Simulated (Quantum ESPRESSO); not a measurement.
# Cubic HfO₂: elastic constants C₁₁ and C₁₂ from biaxial strain, and the stress in a mismatched (001) film

## What is wanted

A coherent film on a thick substrate takes the substrate's in-plane lattice spacing, and the resulting stress can bow the wafer or crack the film. For a (001) film of cubic, fluorite-type HfO₂, that stress follows from C₁₁ and C₁₂. This memo extracts both from computed biaxial strains, tests them on two other kinds of loading, and applies them to a film with a chosen misfit.

## Model

In cube axes, Hooke's law has three constants, C₁₁, C₁₂ and C₄₄. Strains along the cube axes involve no shear, so C₄₄ drops out. With equal in-plane strains ε∥ and a strain ε⊥ along the normal, the stresses are

σ∥ = (C₁₁ + C₁₂) ε∥ + C₁₂ ε⊥

σ⊥ = 2C₁₂ ε∥ + C₁₁ ε⊥

The surface of the film is free, so σ⊥ = 0. This fixes the ratio D₀₀₁ = −ε⊥/ε∥ and the biaxial modulus M₀₀₁ = σ∥/ε∥:

D₀₀₁ = 2C₁₂/C₁₁

M₀₀₁ = C₁₁ + C₁₂ − 2C₁₂²/C₁₁

These are two equations for two constants. Putting C₁₂ = D₀₀₁C₁₁/2 into the second gives

C₁₁ = M₀₀₁ / (1 + D₀₀₁/2 − D₀₀₁²/2)

The approximation is linearity. Third-order elastic constants add a stress proportional to ε², which has the same sign in tension and compression. It cancels from a slope through the origin taken over equal strains of both signs.

## The two constants

The film's misfit f is counted as its in-plane strain, positive when the film is stretched.

| quantity | symbol | value | unit | origin |
| --- | --- | --- | --- | --- |
| misfit to the substrate | f | 0.5 | % | chosen condition |

The strained layers were computed with the PBEsol functional.

Series under biaxial strain in the (001) plane: imposed strain ε, free strain ε′ (along the normal) and mean in-plane stress σ (tension positive), both from their values at ε = 0 (computed: Quantum ESPRESSO 7.5, plane waves, PseudoDojo 0.4.1 norm-conserving potentials, PBEsol, atoms relaxed at each strain):

| ε (%) | ε′ (%) | σ (GPa) | ε² | ε·ε′ | ε·σ |
| --- | --- | --- | --- | --- | --- |
| −1.0 | 0.375 | −6.832 | 1.00 | −0.375 | 6.832 |
| 1.0 | −0.352 | 6.355 | 1.00 | −0.352 | 6.355 |
| sum |  |  | 2.00 | −0.727 | 13.187 |

The least-squares slopes through the origin are

D₀₀₁ = −Σεε′/Σε² = −(−0.727)/2.00 = 0.3635

M₀₀₁ = Σεσ/Σε² = 100 × 13.187/2.00 = 659.4 GPa

where the factor 100 converts from strain in per cent. Then

C₁₁ = 659.4 / (1 + 0.3635/2 − 0.3635²/2) = 591.0 GPa

C₁₂ = 0.3635 × 591.0/2 = 107.4 GPa

Differentiating the formula for C₁₁ at fixed M₀₀₁ shows how an error in D₀₀₁ travels:

∂ln C₁₁/∂ln D = D(D − 1/2)/(1 + D/2 − D²/2) = −0.04962/(1 + 0.3635/2 − 0.3635²/2) = −0.044

C₁₁ therefore hardly notices D₀₀₁, while C₁₂ follows it almost in proportion.

## Predictions for other loadings

Under uniaxial stress along [001] the two sides are free. Setting the transverse stress to zero gives Poisson's ratio and Young's modulus:

ν = C₁₂/(C₁₁ + C₁₂) = 107.4/(591.0 + 107.4) = 0.154

C₁₁ + 2C₁₂ = 591.0 + 2 × 107.4 = 805.8 GPa

E₀₀₁ = (C₁₁ − C₁₂)(C₁₁ + 2C₁₂)/(C₁₁ + C₁₂) = (591.0 − 107.4) × 805.8/(591.0 + 107.4) = 558.0 GPa

The test is a separate series with the axis strained and the sides relaxed. Its slopes are formed as before.

Series under uniaxial stress along [001]: imposed strain ε, free strain ε′ (across the axis) and axial stress σ (tension positive), both from their values at ε = 0 (computed: Quantum ESPRESSO 7.5, plane waves, PseudoDojo 0.4.1 norm-conserving potentials, PBEsol, atoms relaxed at each strain):

| ε (%) | ε′ (%) | σ (GPa) | ε² | ε·ε′ | ε·σ |
| --- | --- | --- | --- | --- | --- |
| −1.0 | 0.155 | −5.675 | 1.00 | −0.155 | 5.675 |
| 1.0 | −0.152 | 5.486 | 1.00 | −0.152 | 5.486 |
| sum |  |  | 2.00 | −0.307 | 11.161 |

Equal strain on all three axes gives the bulk modulus:

B = (C₁₁ + 2C₁₂)/3 = 805.8/3 = 268.6 GPa

Its test uses the pressures at two volumes, through B = −ΔP/Δ ln V.

Volume series: pressure either side of rest (computed: Quantum ESPRESSO 7.5, plane waves, PseudoDojo 0.4.1 norm-conserving potentials, PBEsol, atoms relaxed at each volume):

| V/V₀ | P (GPa) |
| --- | --- |
| 0.980 | 5.646 |
| 1.020 | −5.106 |

## Stress in the film

For the chosen misfit,

σ = M₀₀₁ f = 659.4 × 0.5/100 = 3.30 GPa

|ε⊥| = D₀₀₁ |f| = 0.3635 × 0.5 % = 0.182 %

A stretched film is in tension and thins; a compressed one thickens. The unequal stresses at ±1 % in the biaxial series show what the linear law omits. Scaled as ε², the omitted term is about 0.06 GPa at this misfit, which lowers the tension of a stretched film and raises the compression of a squeezed one by some 2 %.

| quantity | this estimate | held against | unit | estimate less reference |
| --- | --- | --- | --- | --- |
| Young's modulus along [001] | 558.0 | 558.0 (a) | GPa | 0 (+0.0 %) |
| Poisson's ratio | 0.154 | 0.153 (a) | – | +0.0010 (+0.7 %) |
| bulk modulus, against −ΔP/Δ ln V of the two volumes | 268.6 | 268.8 (b) | GPa | −0.20 (−0.1 %) |

(a) Full calculation: Quantum ESPRESSO 7.5, plane waves, PseudoDojo 0.4.1 norm-conserving potentials, PBEsol, atoms relaxed at each strain, slopes through the origin as in the table.

(b) Full calculation: Quantum ESPRESSO 7.5, plane waves, PseudoDojo 0.4.1 norm-conserving potentials, PBEsol, atoms relaxed at each volume.

## How far to trust it

All three predictions agree with the direct calculations. The listed difference in Poisson's ratio is mostly rounding, since the reference slope, 0.307/2.00, lies on the edge between 0.153 and 0.154. Because the reference runs use the same functional, this confirms the tensor algebra and the numerical quality of the relaxations, but not PBEsol itself. For oxides of this kind, an error of roughly 5 to 10 % in the elastic constants would be unsurprising.

The larger reservation concerns the phase. Pure HfO₂ is cubic only at temperatures near melting. In the static lattice at low temperature, the fluorite structure is unstable against a soft oxygen mode that leads to the tetragonal phase. Strain along the cube axes leaves every atom on a site fixed by symmetry, so the constants describe the ideal fluorite arrangement. A real cubic film is normally stabilised by dopants, often with oxygen vacancies, and its stiffness may differ. The numbers should not be used for amorphous, monoclinic or ferroelectric orthorhombic films.

The stress also assumes full coherence. Dislocations or cracks would relieve part of it, the more readily in a thicker film.

## What limits the answer

For the film stress, the limiting input is the misfit. Stress is proportional to f, and f is a small difference between two lattice parameters. An error of 0.1 % in either parameter shifts a misfit of 0.5 % by a fifth, and the stress with it, by about 0.7 GPa. An error in M₀₀₁ also passes through in proportion, but is likely to be smaller unless doping changes the stiffness strongly.

The first improvement is therefore to measure the lattice parameters of the actual film composition, unstrained, and of the substrate at the temperature of interest. Wafer curvature would give the film stress directly. The elastic constants are best checked by ultrasound or Brillouin scattering on a stabilised cubic crystal of the same doping. Films of other orientations, such as (111), also need C₄₄, from a shear calculation with the atoms relaxed.

Measured cost of this study's runs, whether or not they are used above (Quantum ESPRESSO's pw.x, PBEsol, HfO2, cutoff 1170.1 eV), on shared hosts:

| run | atoms | k-mesh | hardware | runs | wall time |
| --- | --- | --- | --- | --- | --- |
| cell relaxation | 3 | 10×10×10 | 8 MPI ranks of Arm Neoverse V1 | 2 | 14 s each |
| cell relaxation and bands at fixed density | 6 | 8×8×6 | 8 MPI ranks of Arm Neoverse V1 | 14 | 68 s to 2.3 min each |
| cell relaxation | 3 | 10×10×10 | 4 MPI ranks of Arm Neoverse V1 | 1 | 24 s |
| relaxation of atoms and bands at fixed density | 3 | 10×10×10 | 4 MPI ranks of Arm Neoverse V1 | 7 | 17 to 26 s each |
